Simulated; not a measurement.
# Dielectric response of Li2Se (111) films, part 2 of 2

How well do thin antifluorite Li2Se (111) films screen a perpendicular field?

Plane-wave DFT, PBE, built-in PAW (the session's first sound run).

So far. Step 14 (Relaxing in the field, 9 atoms, units 3, field -0.05 …): The dipole is -0.0438 e·Å, and the gap on the mesh 3.209 eV. Step 15 (Response with the atoms relaxed, 9 atoms, units 3): The induced dipole is that of a conductor 10.16 Å thick.

### 16. Relaxing the slab, 15 atoms, units 5

This step: plane-wave DFT, PBE, built-in PAW.

System of this step: Li2Se (111), 5 units. The cell holds 15 atoms: 10 Li and 5 Se. Cell: a = 4.243 Å, b = 4.243 Å, c = 33.588 Å, α = 90.0°, β = 90.0°, γ = 120.0°. It derives from Li2Se (antifluorite Li2Se). Vacuum lies along c.

File input.yaml:

```yaml
crystal:
  lattice:
    - [4.24264069, 0.0, 0.0]
    - [-2.12132034, 3.67423461, 0.0]
    - [0.0, 0.0, 33.5884572681]
  atoms:
    - { symbol: Li, position: [0.66666667, 0.33333333, 0.2679491924] }
    - { symbol: Se, position: [0.33333333, 0.66666667, 0.2937326155] }
    - { symbol: Li, position: [0.0, 0.0, 0.3195160386] }
    - { symbol: Li, position: [0.33333333, 0.66666667, 0.3710828847] }
    - { symbol: Se, position: [0.0, 0.0, 0.3968663077] }
    - { symbol: Li, position: [0.66666667, 0.33333333, 0.4226497308] }
    - { symbol: Li, position: [0.0, 0.0, 0.4742165769] }
    - { symbol: Se, position: [0.66666667, 0.33333333, 0.5] }
    - { symbol: Li, position: [0.33333333, 0.66666667, 0.5257834231] }
    - { symbol: Li, position: [0.66666667, 0.33333333, 0.5773502692] }
    - { symbol: Se, position: [0.33333333, 0.66666667, 0.6031336923] }
    - { symbol: Li, position: [0.0, 0.0, 0.6289171153] }
    - { symbol: Li, position: [0.33333333, 0.66666667, 0.6804839614] }
    - { symbol: Se, position: [0.0, 0.0, 0.7062673845] }
    - { symbol: Li, position: [0.66666667, 0.33333333, 0.7320508076] }
kpoints:
  mp_grid: { grid: [6, 6, 1] }
hamiltonian:
  xc: pbe
scf:
  occupations: { method: fixed }
  convergence: { dr2_threshold: 1.0e-09 }
efield:
  axis: 3
  dipole_correction: true
  ramp_position: 0.97
  ramp_width: 0.06
relax:
  f_tol: 0.003
  max_steps: 100
output:
  eigenvalues: true
  dos: { projected: true, e_range: [-7, 7] }
  write_potential: true
  write_density: true
  volumetric_format: npy
checkpoint:
  write: rel5.run
  compress: false
  write_wavefunctions: false
```

Launch:

```bash
dft run input.yaml --threads 4 --pin off --max-ram 12288MiB --backend cpu --events-out ev --progress --plain --runs-dir out
```

Elapsed: 52 s, on 4 threads of Arm Neoverse V1, shared host; peak memory 1.1 GiB; 3.4 min of CPU time.

The steps of the relaxation:

```csv
step,energy less that of the first step (eV),largest force component (eV/Å)
1,0.0000,0.3971
2,-0.0712,0.1352
3,-0.0788,0.0182
4,-0.0790,0.0112
5,-0.0791,0.0008
```

Forces are held to the 6 operations that the run works with; a distortion that breaks them can't arise in this run.

The atoms that moved most (Å):

```csv
atom,dx,dy,dz,length
Li1,0.000,0.000,0.183,0.183
Li15,0.000,0.000,-0.183,0.183
Se14,0.000,0.000,0.043,0.043
Se2,0.000,0.000,-0.043,0.043
Li12,0.000,0.000,0.023,0.023
Li4,0.000,0.000,-0.023,0.023
Li3,0.000,0.000,0.013,0.013
Li13,0.000,0.000,-0.013,0.013
```

Running mean over 3.464 Å of the planar mean; the ramp of the sawtooth is left out. Table of electron's electrostatic potential energy less the highest filled level by z:

```csv
z (Å),electron's electrostatic potential energy less the highest filled level (eV)
4,4.58
5,4.58
6,4.55
7,4.26
8,2.42
9,0.551
10,-0.186
11,-0.315
12,-0.123
13,-0.129
14,-0.0985
15,-0.109
16,-0.114
17,-0.119
18,-0.112
19,-0.1000
20,-0.112
21,-0.135
22,-0.161
23,-0.342
24,-0.0383
25,1.30
26,3.30
27,4.47
28,4.57
29,4.58
30,4.58
```

The relaxation took 5 steps and lowered the energy by 0.079 eV; the largest force on the free atoms ends at 7.9e-4 eV/Å.

The gap is 3.17 eV, with the valence edge 4.58 eV and the conduction edge 1.41 eV under the upper vacuum level.

### 17. Atoms held, 15 atoms, units 5, field 0.05 V/Å

File input.yaml:

```yaml
crystal:
  lattice:
    - [4.2426406861, -2.9e-09, 0.0]
    - [-2.1213203406, 3.6742346148, 0.0]
    - [0.0, 0.0, 33.5884572681]
  atoms:
    - { symbol: Li, position: [0.6666666667, 0.3333333333, 0.2734037563] }
    - { symbol: Se, position: [0.3333333333, 0.6666666667, 0.2924502321] }
    - { symbol: Li, position: [0.0, 0.0, 0.319909557] }
    - { symbol: Li, position: [0.3333333333, 0.6666666667, 0.3703927647] }
    - { symbol: Se, position: [0.0, 0.0, 0.396758548] }
    - { symbol: Li, position: [0.6666666667, 0.3333333333, 0.4225093515] }
    - { symbol: Li, position: [0.0, 0.0, 0.4741850785] }
    - { symbol: Se, position: [0.6666666667, 0.3333333333, 0.4999999998] }
    - { symbol: Li, position: [0.3333333333, 0.6666666667, 0.5258149215] }
    - { symbol: Li, position: [0.6666666667, 0.3333333333, 0.5774906484] }
    - { symbol: Se, position: [0.3333333333, 0.6666666667, 0.6032414518] }
    - { symbol: Li, position: [0.0, 0.0, 0.6296072354] }
    - { symbol: Li, position: [0.3333333333, 0.6666666667, 0.6800904432] }
    - { symbol: Se, position: [0.0, 0.0, 0.7075497681] }
    - { symbol: Li, position: [0.6666666667, 0.3333333333, 0.7265962438] }
kpoints:
  mp_grid: { grid: [6, 6, 1] }
hamiltonian:
  xc: pbe
scf:
  occupations: { method: fixed }
  convergence: { dr2_threshold: 1.0e-10 }
efield:
  axis: 3
  dipole_correction: true
  ramp_position: 0.97
  ramp_width: 0.06
  amplitude: 0.05
output:
  write_potential: true
  write_density: true
  volumetric_format: npy
```

It took 12 s on 4 threads; peak memory 1.1 GiB.

The dipole is 0.0600 e·Å, and the gap on the mesh 3.151 eV.

### 18. Atoms held, 15 atoms, units 5, field -0.05 V/Å

Edit input.yaml of step 17 so:

```diff
@@ -33,3 +33,3 @@
   ramp_width: 0.06
-  amplitude: 0.05
+  amplitude: -0.05
 output:
```

Wall time 11 s (4 threads); peak memory 1.1 GiB.

The dipole is -0.0600 e·Å, and the gap on the mesh 3.151 eV.

### 19. Response with the atoms held, 15 atoms, units 5

This step: plane-wave DFT, PBE, built-in PAW; response to a field along the normal, atoms held.

Local field over the applied field, running mean. From the potentials at -0.05 and 0.05 V/Å; running mean over 3.464 Å, taken twice. Table of local field over applied field by z:

```csv
z (Å),local field over applied field
5,0.979
6,0.915
7,0.777
8,0.580
9,0.390
10,0.267
11,0.221
12,0.220
13,0.225
14,0.228
15,0.230
16,0.230
17,0.230
18,0.230
19,0.229
20,0.227
21,0.224
22,0.218
23,0.231
24,0.308
25,0.462
26,0.665
27,0.843
28,0.950
29,0.989
```

The induced dipole is that of a conductor 13.94 Å thick.

### 20. Field on, atoms free, 15 atoms, units 5, field 0.05 V/Å

This step: plane-wave DFT, PBE, built-in PAW.

Edit input.yaml of step 18 so:

```diff
@@ -33,3 +33,6 @@
   ramp_width: 0.06
-  amplitude: -0.05
+  amplitude: 0.05
+relax:
+  f_tol: 0.0006
+  max_steps: 70
 output:
```

Elapsed: 20 s, on 4 threads; peak memory 1.1 GiB; 79 s of CPU time.

The relaxation took 3 steps and lowered the energy by 2.5e-4 eV; the largest force on the free atoms ends at 2.4e-4 eV/Å.

The dipole is 0.0700 e·Å, and the gap on the mesh 3.164 eV.

### 21. Field on, atoms free, 15 atoms, units 5, field -0.05 V/Å

Edit input.yaml of step 20 so:

```diff
@@ -33,3 +33,3 @@
   ramp_width: 0.06
-  amplitude: 0.05
+  amplitude: -0.05
 relax:
```

Run time: 21 s. Hardware: 4 threads; peak memory 1.1 GiB.

The relaxation took 3 steps and lowered the energy by 2.5e-4 eV; the largest force on the free atoms ends at 2.4e-4 eV/Å.

The dipole is -0.0700 e·Å, and the gap on the mesh 3.164 eV.

### 22. Response with the atoms relaxed, 15 atoms, units 5

This step: plane-wave DFT, PBE, built-in PAW; response to a field along the normal, atoms relaxed.

Local field over the applied field, running mean. From the potentials at -0.05 and 0.05 V/Å; running mean over 3.464 Å, taken twice. The local field over applied field by z:

```csv
z (Å),local field over applied field
5,0.981
6,0.882
7,0.693
8,0.466
9,0.224
10,0.153
11,0.105
12,0.125
13,0.139
14,0.122
15,0.121
16,0.119
17,0.120
18,0.120
19,0.122
20,0.124
21,0.144
22,0.112
23,0.120
24,0.167
25,0.314
26,0.570
27,0.771
28,0.943
29,0.991
```

The induced dipole is that of a conductor 16.25 Å thick.

### 23. Electronic ε from the series

This step: plane-wave DFT, PBE, built-in PAW; permittivity from the thickness series, atoms held.

Each added layer adds t(1 − 1/ε) to the dipole term, so the slope against thickness gives ε without a choice of where the film ends.

Numbers from this step:

* slope: 0.7706
* intercept of the fit: 2.208 Å
* ε of the interior: 4.359

Table of equivalent conductor thickness by distance between the outer atoms:

```csv
distance between the outer atoms (Å),equivalent conductor thickness (Å)
4.81,5.91
8.28,8.59
15.22,13.9
```

By hand, from the thinnest and the thickest film: slope = (13.936 − 5.911) / (15.222 − 4.809) = 0.771, so ε = 1/(1 − 0.771) = 4.36.

### 24. Static ε from the series

This step: plane-wave DFT, PBE, built-in PAW; permittivity from the thickness series, atoms relaxed.

The same fit for the relaxed films. The nearer its slope lies to 1, the more ε hangs on small errors.

Numbers from this step:

```
slope                : 0.8788
intercept of the fit : 2.879 Å
ε of the interior    : 8.253
```

Equivalent conductor thickness against distance between the outer atoms:

```csv
distance between the outer atoms (Å),equivalent conductor thickness (Å)
4.81,7.10
8.28,10.2
15.22,16.3
```

By hand, from the thinnest and the thickest film: slope = (16.255 − 7.103) / (15.221 − 4.808) = 0.879, so ε = 1/(1 − 0.879) = 8.26. One nm of such a film has the capacitance of 3.9/8.26 = 0.47 nm of SiO₂ (its equivalent oxide thickness).

### 25. The bulk crystal

This step: plane-wave DFT, PBE, built-in PAW.

System of this step: antifluorite Li2Se. Symmetry: Fm-3m, No. 225, cubic system. The conventional cell has a = 6.000 Å, b = 6.000 Å, c = 6.000 Å, α = 90.00°, β = 90.00°, γ = 90.00°. Se has 8 Li at 2.60 Å nearest. Nearest to Li lie 4 Se at 2.60 Å. Farther neighbours and most contacts between anions are not listed.

Band edges are better read in the bulk than in a thin slab, where confinement and surface states shift them. The bulk run gives them against its mean potential.

File input.yaml:

```yaml
crystal:
  lattice:
    - [0.0, 3.0, 3.0]
    - [3.0, 0.0, 3.0]
    - [3.0, 3.0, 0.0]
  atoms:
    - { symbol: Se, position: [0.0, 0.0, 0.0] }
    - { symbol: Li, position: [0.25, 0.25, 0.25] }
    - { symbol: Li, position: [0.75, 0.75, 0.75] }
kpoints:
  mp_grid: { grid: [8, 8, 8] }
  band_path: { path: [VBM, CBM], npoints: 1 }
hamiltonian:
  xc: pbe
scf:
  occupations: { method: fixed }
  convergence: { dr2_threshold: 1.0e-09 }
output:
  eigenvalues: true
checkpoint:
  write: bulk.run
  compress: false
  write_wavefunctions: false
```

Elapsed: 1.1 s, on 4 threads; peak memory 0.31 GiB.

Numbers from this step:

- gap on the k-mesh: 2.979 eV
- gap along the path: 2.979 eV
- smallest direct gap along the path: 3.391 eV
- gap, the smaller of path and mesh: 2.979 eV

The gap is 2.98 eV.

### 26. Band edges against the vacuum, levels PBE

This step: plane-wave DFT, PBE, built-in PAW; band edges against the vacuum, bulk levels by PBE.

System of this step: Li2Se (111), 5 units. The cell holds 15 atoms: 10 Li and 5 Se. Cell: a = 4.243 Å, b = 4.243 Å, c = 33.588 Å, α = 90.0°, β = 90.0°, γ = 120.0°. It derives from Li2Se (antifluorite Li2Se). Vacuum lies along c.

The averaged potential in the middle of the thickest slab ties the bulk's levels to the vacuum level.

File align.yaml:

```yaml
surface:
  bulk: { run: bulk.run }
  slab: { run: rel5.run, axis: 3 }
  face: plus
  period: 3.4641
```

Launch:

```bash
dft align-bands align.yaml -- --threads 4 --pin off
```

The job ended after 0.06 s (4 threads).

Numbers from this step:

```yaml
ionisation_energy: 4.526 eV
electron_affinity: 1.547 eV
slab_level_shift: -0.05275 eV
```

Check by hand: ionisation energy less affinity, 4.53 − (1.55) = 2.98 eV, is the bulk gap at this level.

The program warns that the averaged potential varies by 0.01 eV in the slab's middle, which these edges carry as an error.

### 27. The bulk with HSE06

This step: plane-wave DFT, HSE06, built-in PAW.

System of this step: antifluorite Li2Se. Symmetry: Fm-3m, No. 225, cubic system. Conventional cell: a = 6.000 Å, b = 6.000 Å, c = 6.000 Å, α = 90.00°, β = 90.00°, γ = 90.00°. Nearest to Se lie 8 Li at 2.60 Å. Li has 4 Se at 2.60 Å nearest. Farther neighbours and most contacts between anions are not listed.

A hybrid functional removes part of the gap error, and is affordable in the small bulk cell.

input.yaml, the sections that differ from step 25:

```yaml
kpoints:
  mp_grid: { grid: [6, 6, 6] }
hamiltonian:
  xc: hse06
scf:
  occupations: { method: fixed }
  convergence: { dr2_threshold: 1.0e-08 }
checkpoint:
  write: bulk-hse.run
  compress: false
  write_wavefunctions: false
# crystal, output: as in step 25
```

Launch:

```bash
dft run input.yaml --threads 4 --pin off --max-ram 12288MiB --backend cpu --events-out ev --progress --plain --runs-dir out
```

Wall time 6.8 s (4 threads); peak memory 1.6 GiB.

This step gave:

| Quantity | Value |
| --- | --- |
| gap on the k-mesh | 3.821 eV |

The gap is 3.82 eV.

### 28. Band edges against the vacuum, levels HSE06

This step: plane-wave DFT, PBE, built-in PAW; band edges against the vacuum, bulk levels by HSE06.

System of this step: Li2Se (111), 5 units. The cell holds 15 atoms: 10 Li and 5 Se. Its edges and angles: a = 4.243 Å, b = 4.243 Å, c = 33.588 Å, α = 90.0°, β = 90.0°, γ = 120.0°. It derives from Li2Se (antifluorite Li2Se). Vacuum lies along c.

The same line-up with the hybrid's levels.

File align.yaml:

```yaml
surface:
  bulk: { run: bulk.run, levels_from: { run: bulk-hse.run } }
  slab: { run: rel5.run, axis: 3 }
  face: plus
  period: 3.4641
```

Launch:

```bash
dft align-bands align.yaml -- --threads 4 --pin off
```

It took 0.08 s on 4 threads.

Numbers from this step:

- ionisation energy: 5.164 eV
- electron affinity: 1.343 eV

Check by hand: ionisation energy less affinity, 5.16 − (1.34) = 3.82 eV, is the bulk gap at this level.

The program warns that the averaged potential varies by 0.01 eV in the slab's middle, which these edges carry as an error.

### 29. The same run with other settings: hamiltonian.dispersion = "d3bj"

This step: plane-wave DFT, PBE, built-in PAW, but for the change named below.

System of this step: Li2Se (111), 2 units. The cell holds 6 atoms: 4 Li and 2 Se. Cell: a = 4.243 Å, b = 4.243 Å, c = 23.196 Å, α = 90.0°, β = 90.0°, γ = 120.0°. It derives from Li2Se (antifluorite Li2Se). Vacuum lies along c.

A run with a changed input: it repeats the earlier run at 0.05 V/Å, 2 units with hamiltonian.dispersion to d3bj.

File input.yaml:

```yaml
crystal:
  lattice:
    - [4.2426406861, -2.9e-09, 0.0]
    - [-2.1213203406, 3.6742346148, 0.0]
    - [0.0, 0.0, 23.1961524227]
  atoms:
    - { symbol: Li, position: [0.6666666667, 0.3333333333, 0.3963459065] }
    - { symbol: Se, position: [0.3333333333, 0.6666666667, 0.4237395769] }
    - { symbol: Li, position: [0.0, 0.0, 0.4642777238] }
    - { symbol: Li, position: [0.3333333333, 0.6666666667, 0.5357222751] }
    - { symbol: Se, position: [0.0, 0.0, 0.5762604227] }
    - { symbol: Li, position: [0.6666666667, 0.3333333333, 0.6036540951] }
kpoints:
  mp_grid: { grid: [6, 6, 1] }
hamiltonian:
  xc: pbe
  dispersion: d3bj
scf:
  occupations: { method: fixed }
  convergence: { dr2_threshold: 1.0e-10 }
efield:
  axis: 3
  dipole_correction: true
  ramp_position: 0.97
  ramp_width: 0.06
  amplitude: 0.05
output:
  write_potential: true
  write_density: true
  volumetric_format: npy
```

Launch:

```bash
dft run input.yaml --threads 4 --pin off --max-ram 12288MiB --backend cpu --events-out ev --progress --plain --runs-dir out
```

It took 2.7 s on 4 threads; peak memory 0.57 GiB; 9.9 s of CPU time.

This step gave:

```
gap on the k-mesh       : 3.220 eV
dipole along the normal : 0.02546 e·Å
```

```csv
quantity,this run,earlier run,difference
dipole along the normal (e·Å),0.02546,0.02546,0
gap on the k-mesh (eV),3.220,3.220,0
```

Nothing in the table moves by 0.01 in its unit (for the dipole 0.5 % and 5e-5 e·Å).

### 30. The same run with other settings

This step: plane-wave DFT, PBE, built-in PAW.

An input spoilt on purpose, to show how the run answers: it repeats the earlier run at 0.05 V/Å, 2 units with crystal.atoms[0].symbol from Li to Xx, and scf.max_iter set to 60.

Edit input.yaml of step 29 so:

```diff
@@ -6,3 +6,3 @@
   atoms:
-    - { symbol: Li, position: [0.6666666667, 0.3333333333, 0.3963459065] }
+    - { symbol: Xx, position: [0.6666666667, 0.3333333333, 0.3963459065] }
     - { symbol: Se, position: [0.3333333333, 0.6666666667, 0.4237395769] }
@@ -16,3 +16,2 @@
   xc: pbe
-  dispersion: d3bj
 scf:
@@ -20,2 +19,3 @@
   convergence: { dr2_threshold: 1.0e-10 }
+  max_iter: 60
 efield:
```

Run time: 0.02 s. Hardware: 4 threads; peak memory 0.02 GiB.

The program refused the input before any cycle.

The program's message: “Error: YAML parse error: error: line 7 column 17: `Xx` is not an element symbol (H … Og, case-exact)”

The fault put into the input: an unknown element.

### 31. Results

- electronic ε from the thickness series: 4.36
- static ε from the thickness series: 8.25
- local electronic ε, middle of 5 units: 4.35
- ionisation energy, levels by PBE: 4.53 eV
- electron affinity, levels by PBE: 1.55 eV
- ionisation energy, levels by HSE06: 5.16 eV
- electron affinity, levels by HSE06: 1.34 eV

What this shows: The films give an electronic ε of 4.36 and a static ε of 8.25. The slope of the series and the field inside the thickest film give 4.36 and 4.35, in agreement. Ions raise ε from 4.36 to 8.25. HSE06 levels deepen the valence edge by 0.64 eV on the same PBE surface dipole. The alignment warns that the averaged potential still varies by 0.01 eV in the slab's middle, which the band edges carry as an error. The in-plane lattice constants are held at typed bulk values. Semilocal functionals tend to overestimate the electronic ε a little.

[Logs are printed without paths, hosts, clocks, repeated set-up lines and the standing remarks that a program may print on its own settings, such as how far it seeks lower states.]

[Hosts, paths, dates, database ids (printed as entryN), source tags and the programs' standing remarks are cut or masked in the printed files.]

[Maps of the electrostatic potential energy from the program leave out the sawtooth potential of an applied field or a dipole correction, so their vacuum need not be flat; planar profiles and work functions include it.]
